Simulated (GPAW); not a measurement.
**How all numerical settings together moves the magnetism of 1 ML Cr on Rh(111), fcc site, 3 substrate layers**

Two starts of 1 ML Cr on Rh(111), fcc site, 3 substrate layers are run at each rung of all numerical settings together. Which rung is enough?

Main program and level: GPAW 26.7.0; LDA; plane waves with GPAW's PAW setups, scalar-relativistic.

## (1) The starting structure

The cell holds 4 atoms: 3 Rh and 1 Cr. Its edges and angles: a = 2.684 Å, b = 2.684 Å, c = 20.498 Å, α = 90.0°, β = 90.0°, γ = 120.0°. pseudomorphic film on the substrate's lattice, hard-sphere layer spacings, unrelaxed, 14 A of vacuum. Vacuum lies along c.

As a file:

```cif
data_structure
_symmetry_space_group_name_H-M 'P 1'
_symmetry_Int_Tables_number 1
_cell_length_a 2.6840
_cell_length_b 2.6840
_cell_length_c 20.4980
_cell_angle_alpha 90.000
_cell_angle_beta 90.000
_cell_angle_gamma 120.000
_cell_volume 127.88
loop_
_atom_site_label
_atom_site_type_symbol
_atom_site_fract_x
_atom_site_fract_y
_atom_site_fract_z
_atom_site_occupancy
Rh1 Rh 0.00000 0.00000 0.34150 1
Rh2 Rh 0.66667 0.33333 0.44841 1
Rh3 Rh 0.33333 0.66667 0.55532 1
Cr4 Cr 0.00000 0.00000 0.65850 1
```

## (2) Rung 1 (280 eV, mesh 6×6×1), start ferro +

Several settings change at once from rung to rung, from a quick look to a careful run; the headings and inputs name them.

order1.py reads:

```python
import json
import numpy as np
from ase import Atoms
from ase.parallel import paropen, parprint
from gpaw import GPAW

atoms = Atoms(['Rh', 'Rh', 'Rh', 'Cr'],
    cell=[[2.683965, 0.0, 0.0],
         [-1.341983, 2.324382, 0.0],
         [0.0, 0.0, 20.497978]],
    scaled_positions=[[0.0, 0.0, 0.341497],
         [0.666667, 0.333333, 0.448408],
         [0.333333, 0.666667, 0.555318],
         [0.0, 0.0, 0.658503]],
    pbc=True,
    magmoms=[0.0, 0.0, 0.0, 2.5])
atoms.calc = GPAW(mode={'name': 'pw', 'ecut': 280},
    xc='LDA',
    kpts={'size': (6, 6, 1), 'gamma': True},
    occupations={'name': 'fermi-dirac', 'width': 0.2},
    convergence={'density': 1e-05, 'energy': 1e-05},
    maxiter=200,
    symmetry={'tolerance': 1e-4},
    txt='order1.txt')
e = atoms.get_potential_energy(force_consistent=True)
res = {'free_energy': e, 'energy_sigma0': atoms.get_potential_energy(), 'fermi_energy': atoms.calc.get_fermi_level()}
res['moments'] = atoms.get_magnetic_moments().tolist()
res['total'] = atoms.get_magnetic_moment()
parprint('site moments (muB):', np.round(res['moments'], 3))
parprint(f"total moment: {res['total']:.3f} muB")
parprint(f'free energy: {e:.6f} eV')
atoms.calc.write('order1.gpw')
with paropen('results.json', 'w') as f:
    json.dump(res, f)
```

Launch:

```bash
OMP_NUM_THREADS=1 mpirun -n 4 gpaw python order1.py > order1.log
```

Numbers of over 12 decimals in the logs are rounded to 6 here.

The log of the run:

```text
AssertionError: {'density': np.True_, 'energy': np.False_, 'eigenstates': True}

--- order1.txt ---
Input parameters:
  mode=PW(ecut=280),
  convergence={'density': 1e-05, 'energy': 1e-05},
  kpts=MonkhorstPack(size=(6, 6, 1), gamma=True),
  maxiter=200,
  occupations=Occupations(name='fermi-dirac', width=0.2),
  symmetry=Symmetry(tolerance=0.0001),
  xc=XC(name='LDA')

Diagonalizing LCAO Hamiltonian
Converting LCAO to pw mode

       Cr

        Rh

           Rh

       Rh

Atoms  # Å, Bohr magnetons
|   | symbol |         x |        y |         z |    initial magnetic moments |
|---|--------|-----------|----------|-----------|-----------------------------|
| 0 |     Rh |  0.000000 | 0.000000 |  6.999998 | ( 0.0000,  0.0000,  0.0000) |
| 1 |     Rh |  1.341984 | 0.774793 |  9.191457 | ( 0.0000,  0.0000,  0.0000) |
| 2 |     Rh | -0.000002 | 1.549589 | 11.382896 | ( 0.0000,  0.0000,  0.0000) |
| 3 |     Cr |  0.000000 | 0.000000 | 13.497980 | ( 0.0000,  0.0000,  2.5000) |

Number of symmetries: 6

BZ-sampling:
  Number of BZ points: 36
  Number of IBZ points: 7

  Monkhorst-Pack size: [6, 6, 1]
  Monkhorst-Pack shift: [0.083333, 0.083333, 0.0]

Plane wave coefficients: 1399
Cutoff: 280.0 eV

Spin-components: 2 (collinear spins)
Bands:           37
Projectors:      24
Spin-degeneracy: 1
Datatype:        complex128

Parallelization:
  kpt:    4
  domain: 1
  band:   1

Density:
  Valence electrons: 51.0
  Components: 2
  Grid points: [12 12 80]
  Charge: 0.0  # |e|

Potential:
  Grid points: [12 12 80]

[... setups left out ...]
Reference energy: -418554.074063  # eV

convergence criteria:
- Maximum integral of absolute [dens]ity change: 1e-05 electrons / valence electron
- Maximum [total energy] change in last 3 cyles: 1e-05 eV / valence electron
- Maximum integral of absolute [eigenst]ate change: 4e-08 eV^2 / valence electron
maximum number of iterations: 200

SCF iterations
|iter     |      energy | eigst |  dens |  magmom |
|---------|-------------|-------|-------|---------|
|iter:   1|       0s |  -51.334573 | +0.10 |       |  +2.4875|
|iter:   2|       1s | -137.349286 | +0.39 | -0.54 |  +2.3848|
|iter:   3|       1s |  -46.391477 | +0.11 | -0.40 |  +2.3786|
|iter:   4|       1s |  -34.704059 | +0.25 | -0.66 |  +2.3707|
|iter:   5|       2s |  -47.619337 | -0.78 | -0.97 |  +2.3282|
|iter:   6|       2s |  -38.590499 | -0.98 | -0.58 |  +2.2500|
[...]
[... 33 iterations left out ...]
[...]
|iter:  45|      13s |  -32.744537 | -6.07 | -3.04 |  +0.0001|
|iter:  46|      13s |  -32.740109 | -5.91 | -3.33 |  +0.0005|
|iter:  47|      14s |  -32.717882 | -6.09 | -3.47 |  +0.0010|
|iter:  48|      14s |  -32.744632 | -6.24 | -3.23 |  +0.0010|
|iter:  49|      14s |  -32.743174 | -7.52c| -4.28 |  +0.0001|
|iter:  50|      15s |  -32.748294 | -8.04c| -4.58 |  -0.0008|
|iter:  51|      15s |  -32.746974 | -7.83c| -4.68 |  -0.0004|
|iter:  52|      15s |  -32.746704 | -7.58c| -4.74 |  +0.0000|
|iter:  53|      15s |  -32.747243 | -8.31c| -5.16c|  +0.0001|
```

Wall time 29 s (4 MPI ranks of Intel Xeon Platinum 8488C (Sapphire Rapids), shared host); peak memory 0.72 GiB.

The run ended with an error.

The program's message: “AssertionError: {'density': np.True_, 'energy': np.False_, 'eigenstates': True}”

## (3) Rung 1 (280 eV, mesh 6×3×1), start antiferro q=(0,1/2,0) +-

The second start gives the energy difference between the two end states, the quantity that is followed up the ladder. Its q is in fractions of the reciprocal vectors of the first run's cell.

order2.py reads:

```python
import json
import numpy as np
from ase import Atoms
from ase.parallel import paropen, parprint
from gpaw import GPAW

atoms = Atoms(['Rh', 'Rh', 'Rh', 'Rh', 'Rh', 'Rh', 'Cr', 'Cr'],
    cell=[[2.683965, 0.0, 0.0],
         [-2.683966, 4.648764, 0.0],
         [0.0, 0.0, 20.497978]],
    scaled_positions=[[0.0, 0.0, 0.341497],
         [0.0, 0.5, 0.341497],
         [0.666667, 0.1666665, 0.448408],
         [0.666667, 0.6666665, 0.448408],
         [0.333333, 0.3333335, 0.555318],
         [0.333333, 0.8333335, 0.555318],
         [0.0, 0.0, 0.658503],
         [0.0, 0.5, 0.658503]],
    pbc=True,
    magmoms=[0.0, 0.0, 0.0, 0.0, 0.0, 0.0, 2.5, -2.5])
atoms.calc = GPAW(mode={'name': 'pw', 'ecut': 280},
    xc='LDA',
    kpts={'size': (6, 3, 1), 'gamma': True},
    occupations={'name': 'fermi-dirac', 'width': 0.2},
    convergence={'density': 1e-05, 'energy': 1e-05},
    maxiter=200,
    symmetry={'tolerance': 1e-4},
    txt='order2.txt')
e = atoms.get_potential_energy(force_consistent=True)
res = {'free_energy': e, 'energy_sigma0': atoms.get_potential_energy(), 'fermi_energy': atoms.calc.get_fermi_level()}
res['moments'] = atoms.get_magnetic_moments().tolist()
res['total'] = atoms.get_magnetic_moment()
parprint('site moments (muB):', np.round(res['moments'], 3))
parprint(f"total moment: {res['total']:.3f} muB")
parprint(f'free energy: {e:.6f} eV')
atoms.calc.write('order2.gpw')
with paropen('results.json', 'w') as f:
    json.dump(res, f)
```

Launch:

```bash
OMP_NUM_THREADS=1 mpirun -n 4 gpaw python order2.py > order2.log
```

The log of the run:

```text
site moments (muB): [ 8.000e-03 -8.000e-03  1.000e-03 -1.000e-03  1.800e-02 -1.800e-02
  2.104e+00 -2.104e+00]
total moment: 0.000 muB
free energy: -66.593605 eV

--- order2.txt ---
Input parameters:
  mode=PW(ecut=280),
  convergence={'density': 1e-05, 'energy': 1e-05},
  kpts=MonkhorstPack(size=(6, 3, 1), gamma=True),
  maxiter=200,
  occupations=Occupations(name='fermi-dirac', width=0.2),
  symmetry=Symmetry(tolerance=0.0001),
  xc=XC(name='LDA')

Diagonalizing LCAO Hamiltonian
Converting LCAO to pw mode

         Cr
          Cr

           Rh

            Rh
              Rh

         Rh
          Rh

Atoms  # Å, Bohr magnetons
|   | symbol |         x |        y |         z |    initial magnetic moments |
|---|--------|-----------|----------|-----------|-----------------------------|
| 0 |     Rh |  0.000000 | 0.000000 |  6.999998 | ( 0.0000,  0.0000,  0.0000) |
| 1 |     Rh | -1.341983 | 2.324382 |  6.999998 | ( 0.0000,  0.0000,  0.0000) |
| 2 |     Rh |  1.341984 | 0.774793 |  9.191457 | ( 0.0000,  0.0000,  0.0000) |
| 3 |     Rh |  0.000001 | 3.099175 |  9.191457 | ( 0.0000,  0.0000,  0.0000) |
| 4 |     Rh | -0.000002 | 1.549589 | 11.382896 | ( 0.0000,  0.0000,  0.0000) |
| 5 |     Rh | -1.341985 | 3.873971 | 11.382896 | ( 0.0000,  0.0000,  0.0000) |
| 6 |     Cr |  0.000000 | 0.000000 | 13.497980 | ( 0.0000,  0.0000,  2.5000) |
| 7 |     Cr | -1.341983 | 2.324382 | 13.497980 | ( 0.0000,  0.0000, -2.5000) |

Number of symmetries: 1

BZ-sampling:
  Number of BZ points: 18
  Number of IBZ points: 10

  Monkhorst-Pack size: [6, 3, 1]
  Monkhorst-Pack shift: [0.083333, 0.0, 0.0]

[...]
Energy contributions:
  Kinetic:         -37.052834
  Coulomb:          11.150237
  Zero:              1.794019
  External:          0.000000
  Xc:              -40.723312
  Entropy:          -1.761713
  Spinorbit:         0.000000
  ----------------------------
  Free energy:     -66.593605
  Extrapolated:    -65.712748

dipole moment: (-14.675739, -25.492147, 0.055822)  # |e|*Ang

Total magnetic moment: (0.000000, 0.000000, 0.000046)

Local magnetic moments
|        x |        y |         z |
|----------|----------|-----------|
| 0.000000 | 0.000000 |  0.007914 |  # Rh   0
| 0.000000 | 0.000000 | -0.007915 |  # Rh   1
| 0.000000 | 0.000000 |  0.000569 |  # Rh   2
| 0.000000 | 0.000000 | -0.000572 |  # Rh   3
| 0.000000 | 0.000000 |  0.017941 |  # Rh   4
| 0.000000 | 0.000000 | -0.017949 |  # Rh   5
| 0.000000 | 0.000000 |  2.104416 |  # Cr   6
| 0.000000 | 0.000000 | -2.104363 |  # Cr   7

Fermi level: 1.710
Eigenvalues  # (at kpt = [0.000, 0.000, 0.000])
| band index |      eig [eV] | occ [0-1] |      eig [eV] | occ [0-1] |
|------------|---------------|-----------|---------------|-----------|
|          0 |       -45.198 |     1.000 |       -45.198 |     1.000 |
|        ... |               |           |               |           |
|         42 |         0.565 |     0.997 |         0.565 |     0.997 |
|         43 |         0.684 |     0.994 |         0.684 |     0.994 |
|         44 |         0.974 |     0.975 |         0.974 |     0.975 |
|         45 |         1.037 |     0.967 |         1.037 |     0.967 |
[...]
|         55 |         2.475 |     0.021 |         2.475 |     0.021 |
|         56 |         2.569 |     0.013 |         2.569 |     0.013 |
|         57 |         2.640 |     0.009 |         2.640 |     0.009 |
|        ... |               |           |               |           |
|         65 |         5.674 |     0.000 |         5.674 |     0.000 |

No gap
No difference between direct/indirect transitions

[key lines of the parts left out:]
Converged in 48 steps
```

It took 64 s on 4 MPI ranks; peak memory 0.9 GiB.

Spin moment in the augmentation sphere by atom:

| atom | spin moment in the augmentation sphere (μB) |
| --- | --- |
| Rh1 | 0.01 |
| Rh2 | -0.01 |
| Rh3 | 0.00 |
| Rh4 | 0.00 |
| Rh5 | 0.02 |
| Rh6 | -0.02 |
| Cr7 | 2.10 |
| Cr8 | -2.10 |

This step gave:

| Property | Result |
| --- | --- |
| magnetization | 0 μB |
| final state | antiferromagnetic |

After 48 cycles the largest moment stands at 2.10 μB.

## (4) Rung 2 (380 eV, mesh 8×8×1), start ferro +

order1.py is the script of step 2 with these lines changed:

```diff
@@ -16,6 +16,6 @@
     magmoms=[0.0, 0.0, 0.0, 2.5])
-atoms.calc = GPAW(mode={'name': 'pw', 'ecut': 280},
+atoms.calc = GPAW(mode={'name': 'pw', 'ecut': 380},
     xc='LDA',
-    kpts={'size': (6, 6, 1), 'gamma': True},
-    occupations={'name': 'fermi-dirac', 'width': 0.2},
+    kpts={'size': (8, 8, 1), 'gamma': True},
+    occupations={'name': 'fermi-dirac', 'width': 0.15},
     convergence={'density': 1e-05, 'energy': 1e-05},
```

Launch:

```bash
OMP_NUM_THREADS=1 mpirun -n 4 gpaw python order1.py > order1.log
```

The log of the run:

```text
site moments (muB): [-0.  0.  0. -0.]
total moment: -0.000 muB
free energy: -34.066925 eV

--- order1.txt ---
Input parameters:
  mode=PW(ecut=380),
  convergence={'density': 1e-05, 'energy': 1e-05},
  kpts=MonkhorstPack(size=(8, 8, 1), gamma=True),
  maxiter=200,
  occupations=Occupations(name='fermi-dirac', width=0.15),
  symmetry=Symmetry(tolerance=0.0001),
  xc=XC(name='LDA')

Diagonalizing LCAO Hamiltonian
[...]
|         22 |         0.460 |     1.000 |         0.460 |     1.000 |
[...]
|         32 |         2.897 |     0.000 |         2.897 |     0.000 |
|         33 |         2.897 |     0.000 |         2.897 |     0.000 |
|         34 |         6.658 |     0.000 |         6.658 |     0.000 |
|        ... |               |           |               |           |
|         36 |         8.439 |     0.000 |         8.439 |     0.000 |

No gap
No difference between direct/indirect transitions

[key lines of the parts left out:]
Free energy:     -34.066925
Converged in 50 steps
dipole moment: (-7.365250, -12.767422, 0.017656)  # |e|*Ang
Fermi level: 1.644
```

The job ended after 29 s (4 MPI ranks; peak memory 0.82 GiB).

Read from the output:

| Item | Value |
| --- | --- |
| final state | non-magnetic |

After 50 cycles the seed has died away: no moment is left.

## (5) Rung 2 (380 eV, mesh 8×4×1), start antiferro q=(0,1/2,0) +-

order2.py is the script of step 3 with these lines changed:

```diff
@@ -20,6 +20,6 @@
     magmoms=[0.0, 0.0, 0.0, 0.0, 0.0, 0.0, 2.5, -2.5])
-atoms.calc = GPAW(mode={'name': 'pw', 'ecut': 280},
+atoms.calc = GPAW(mode={'name': 'pw', 'ecut': 380},
     xc='LDA',
-    kpts={'size': (6, 3, 1), 'gamma': True},
-    occupations={'name': 'fermi-dirac', 'width': 0.2},
+    kpts={'size': (8, 4, 1), 'gamma': True},
+    occupations={'name': 'fermi-dirac', 'width': 0.15},
     convergence={'density': 1e-05, 'energy': 1e-05},
```

Launch:

```bash
OMP_NUM_THREADS=1 mpirun -n 4 gpaw python order2.py > order2.log
```

The log of the run:

```text
site moments (muB): [ 0.016 -0.016  0.    -0.     0.02  -0.02   2.226 -2.226]
total moment: 0.001 muB
free energy: -68.353846 eV

--- order2.txt ---
Input parameters:
  mode=PW(ecut=380),
  convergence={'density': 1e-05, 'energy': 1e-05},
  kpts=MonkhorstPack(size=(8, 4, 1), gamma=True),
  maxiter=200,
  occupations=Occupations(name='fermi-dirac', width=0.15),
  symmetry=Symmetry(tolerance=0.0001),
  xc=XC(name='LDA')

[...]
|         45 |         0.997 |     0.991 |         0.997 |     0.991 |
[...]
|         55 |         2.357 |     0.012 |         2.357 |     0.012 |
|         56 |         2.526 |     0.004 |         2.526 |     0.004 |
|         57 |         2.567 |     0.003 |         2.567 |     0.003 |
|        ... |               |           |               |           |
|         65 |         5.635 |     0.000 |         5.635 |     0.000 |

No gap
No difference between direct/indirect transitions

[key lines of the parts left out:]
Free energy:     -68.353846
Converged in 57 steps
dipole moment: (-14.675418, -25.465177, 0.056538)  # |e|*Ang
Fermi level: 1.695
```

Wall time 3 min (4 MPI ranks); peak memory 1.2 GiB.

This step gave:

| Property | Result |
| --- | --- |
| magnetization | 0 μB |
| final state | antiferromagnetic |
| largest moment | 2.226 μB |

This start lies -110.0 meV a seeded atom from the first; its largest moment is 2.23 μB.

## (6) Rung 3 (500 eV, mesh 10×10×1), start ferro +

order1.py is the script of step 4 with these lines changed:

```diff
@@ -16,6 +16,6 @@
     magmoms=[0.0, 0.0, 0.0, 2.5])
-atoms.calc = GPAW(mode={'name': 'pw', 'ecut': 380},
+atoms.calc = GPAW(mode={'name': 'pw', 'ecut': 500},
     xc='LDA',
-    kpts={'size': (8, 8, 1), 'gamma': True},
-    occupations={'name': 'fermi-dirac', 'width': 0.15},
+    kpts={'size': (10, 10, 1), 'gamma': True},
+    occupations={'name': 'fermi-dirac', 'width': 0.1},
     convergence={'density': 1e-05, 'energy': 1e-05},
```

Launch:

```bash
OMP_NUM_THREADS=1 mpirun -n 4 gpaw python order1.py > order1.log
```

The log of the run:

```text
AssertionError: {'density': np.True_, 'energy': np.False_, 'eigenstates': True}

--- order1.txt ---
Input parameters:
  mode=PW(ecut=500),
  convergence={'density': 1e-05, 'energy': 1e-05},
  kpts=MonkhorstPack(size=(10, 10, 1), gamma=True),
  maxiter=200,
  occupations=Occupations(name='fermi-dirac', width=0.1),
  symmetry=Symmetry(tolerance=0.0001),
  xc=XC(name='LDA')

Diagonalizing LCAO Hamiltonian
Converting LCAO to pw mode

       Cr

        Rh

           Rh

       Rh

Atoms  # Å, Bohr magnetons
[...]
[... 35 iterations left out ...]
|iter:  46|      39s |  -34.055563c| -5.58 | -2.90 |  +0.0154|
|iter:  47|      40s |  -34.055536c| -6.20 | -3.42 |  +0.0105|
|iter:  48|      41s |  -34.055620c| -6.02 | -3.72 |  +0.0024|
|iter:  49|      42s |  -34.055530c| -6.08 | -3.54 |  +0.0022|
|iter:  50|      43s |  -34.055621c| -6.57 | -3.96 |  -0.0007|
|iter:  51|      44s |  -34.055560c| -6.84 | -3.74 |  -0.0004|
|iter:  52|      45s |  -34.055565c| -7.49c| -4.05 |  -0.0005|
|iter:  53|      45s |  -34.055566c| -7.81c| -4.76 |  -0.0003|
|iter:  54|      46s |  -34.055575c| -7.51c| -4.74 |  -0.0004|
|iter:  55|      47s |  -34.055044 | -7.54c| -4.78 |  -0.0002|
```

The job ended after 63 s (4 MPI ranks; peak memory 0.89 GiB).

The run ended with an error.

The program's message: “AssertionError: {'density': np.True_, 'energy': np.False_, 'eigenstates': True}”

## (7) Rung 3 (500 eV, mesh 10×5×1), start antiferro q=(0,1/2,0) +-

order2.py is the script of step 5 with these lines changed:

```diff
@@ -20,6 +20,6 @@
     magmoms=[0.0, 0.0, 0.0, 0.0, 0.0, 0.0, 2.5, -2.5])
-atoms.calc = GPAW(mode={'name': 'pw', 'ecut': 380},
+atoms.calc = GPAW(mode={'name': 'pw', 'ecut': 500},
     xc='LDA',
-    kpts={'size': (8, 4, 1), 'gamma': True},
-    occupations={'name': 'fermi-dirac', 'width': 0.15},
+    kpts={'size': (10, 5, 1), 'gamma': True},
+    occupations={'name': 'fermi-dirac', 'width': 0.1},
     convergence={'density': 1e-05, 'energy': 1e-05},
```

Launch:

```bash
OMP_NUM_THREADS=1 mpirun -n 4 gpaw python order2.py > order2.log
```

The log of the run:

```text
site moments (muB): [ 0.023 -0.023  0.    -0.     0.011 -0.011  2.291 -2.291]
total moment: -0.000 muB
free energy: -68.572353 eV

--- order2.txt ---
Input parameters:
  mode=PW(ecut=500),
  convergence={'density': 1e-05, 'energy': 1e-05},
  kpts=MonkhorstPack(size=(10, 5, 1), gamma=True),
  maxiter=200,
  occupations=Occupations(name='fermi-dirac', width=0.1),
  symmetry=Symmetry(tolerance=0.0001),
  xc=XC(name='LDA')
[...]
|         45 |         0.998 |     0.999 |         0.998 |     0.999 |
[...]
|         55 |         2.355 |     0.001 |         2.355 |     0.001 |
|         56 |         2.534 |     0.000 |         2.534 |     0.000 |
|         57 |         2.571 |     0.000 |         2.571 |     0.000 |
|        ... |               |           |               |           |
|         65 |         5.650 |     0.000 |         5.649 |     0.000 |

No gap
No difference between direct/indirect transitions

[key lines of the parts left out:]
Free energy:     -68.572353
Converged in 46 steps
dipole moment: (-14.664415, -25.462263, 0.057990)  # |e|*Ang
Fermi level: 1.678
```

Wall time 5.3 min (4 MPI ranks); peak memory 1.5 GiB; 21 min of CPU time.

Read from the output:

```yaml
magnetization: 0 μB
final_state: antiferromagnetic
largest_moment: 2.291 μB
```

The largest moment moves by +0.06 μB from rung 2, at 1.7 times its CPU time.

(Continued in part 2 of 2.)

[Logs and program files are shortened in this print: banners, set-up blocks, solver, clock and traceback lines can be left out without a mark of their own.]

[Logs are printed without paths, hosts, clocks, repeated set-up lines and the standing remarks that a program may print on its own settings, such as how far it seeks lower states.]

[Hosts, paths, dates, database ids (printed as entryN), source tags and the programs' standing remarks are cut or masked in the printed files.]

[Where a cell is said to come from a database of computed structures, the database is the Materials Project.]
